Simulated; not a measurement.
Entries from a set of simulations; values are calculated unless marked as measured.

```
! title: Honeycomb SiC monolayer in a perpendicular field
! method: plane-wave DFT, PBE-D3(BJ), built-in PAW (set soft_1); PAW set soft_1 (and 1 further level or step)
! program: unnamed code
! settings of one run: cutoff 420 eV, 18×18×1 k-mesh, smearing width 0.02585 eV, 1 layers, stack honeycomb SiC monolayer, PAW set soft 1
! cost: 4 runs, 26 s in all on 2 threads of Arm Neoverse V1, shared host (the runs of this entry)
! notes: The program’s warnings: xc potential rough in thin density. Semilocal functionals give gaps that are too small, and excitons are not included.
! gap without field: 2.55 eV
! ionisation energy, upper face: 5.03 eV
! electron affinity, upper face: 2.47 eV
! equivalent conductor thickness, atoms held: 2.74 Å
CELL_PARAMETERS angstrom
3.09124 0.00000 0.00000
-1.54562 2.67709 0.00000
0.00000 0.00000 18.00000
ATOMIC_POSITIONS crystal
C 0.66667 0.33333 0.50000
Si 0.33333 0.66667 0.50000
```

```
! title: 1T-TaS2 monolayer in a perpendicular field
! method: plane-wave DFT, PBE-D3(BJ), built-in PAW (set soft_1); PAW set soft_1 (and 1 further level or step)
! program: unnamed code
! settings of one run: cutoff 420 eV, 18×18×1 k-mesh, smearing width 0.02585 eV, 1 layers, stack 1T-TaS2 monolayer, PAW set soft 1
! cost: 4 runs, 78 s in all on 2 threads of Arm Neoverse V1, shared host (the runs of this entry)
! notes: The program’s warnings: xc potential rough in thin density. The first relaxation ran with spin and lost its moment, and the later runs have none; other magnetic states were not tried. Spin-orbit coupling is left out, which matters for the bands of elements this heavy.
! gap without field: none
! work function, upper face: 5.06 eV
! equivalent conductor thickness, atoms held: 4.99 Å
CELL_PARAMETERS angstrom
3.34591 0.00000 0.00000
-1.67295 2.89764 0.00000
0.00000 0.00000 21.07973
ATOMIC_POSITIONS crystal
S 0.66667 0.33333 0.42695
Ta 0.00000 0.00000 0.50000
S 0.33333 0.66667 0.57305
```

```
! title: Honeycomb AsSb monolayer in a perpendicular field
! method: plane-wave DFT, PBE-D3(BJ), built-in PAW (set soft_1); PAW set soft_1 (and 1 further level or step)
! program: unnamed code
! settings of one run: cutoff 420 eV, 12×12×1 k-mesh, smearing width 0.02585 eV, 1 layers, stack honeycomb AsSb monolayer, PAW set soft 1
! cost: 4 runs, 74 s in all on 2 threads of Arm Neoverse V1, shared host (the runs of this entry)
! notes: The program’s warnings: xc potential rough in thin density. Semilocal functionals give gaps that are too small, and excitons are not included. Spin-orbit coupling is left out, which matters for the bands of elements this heavy.
! gap without field: 1.40 eV
! ionisation energy, upper face: 5.21 eV
! electron affinity, upper face: 3.81 eV
! step between the vacuum levels: 0.349 eV
! equivalent conductor thickness, atoms held: 4.28 Å
CELL_PARAMETERS angstrom
3.82283 0.00000 0.00000
-1.91141 3.31066 0.00000
0.00000 0.00000 19.51991
ATOMIC_POSITIONS crystal
Sb 0.66667 0.33333 0.46107
As 0.33333 0.66667 0.53893
```

[Logs are printed without paths, hosts, clocks, repeated set-up lines and the standing remarks that a program may print on its own settings, such as how far it seeks lower states.]

[Hosts, paths, dates, database ids (printed as entryN), source tags and the programs' standing remarks are cut or masked in the printed files.]

[Maps of the electrostatic potential energy from the program leave out the sawtooth potential of an applied field or a dipole correction, so their vacuum need not be flat; planar profiles and work functions include it.]
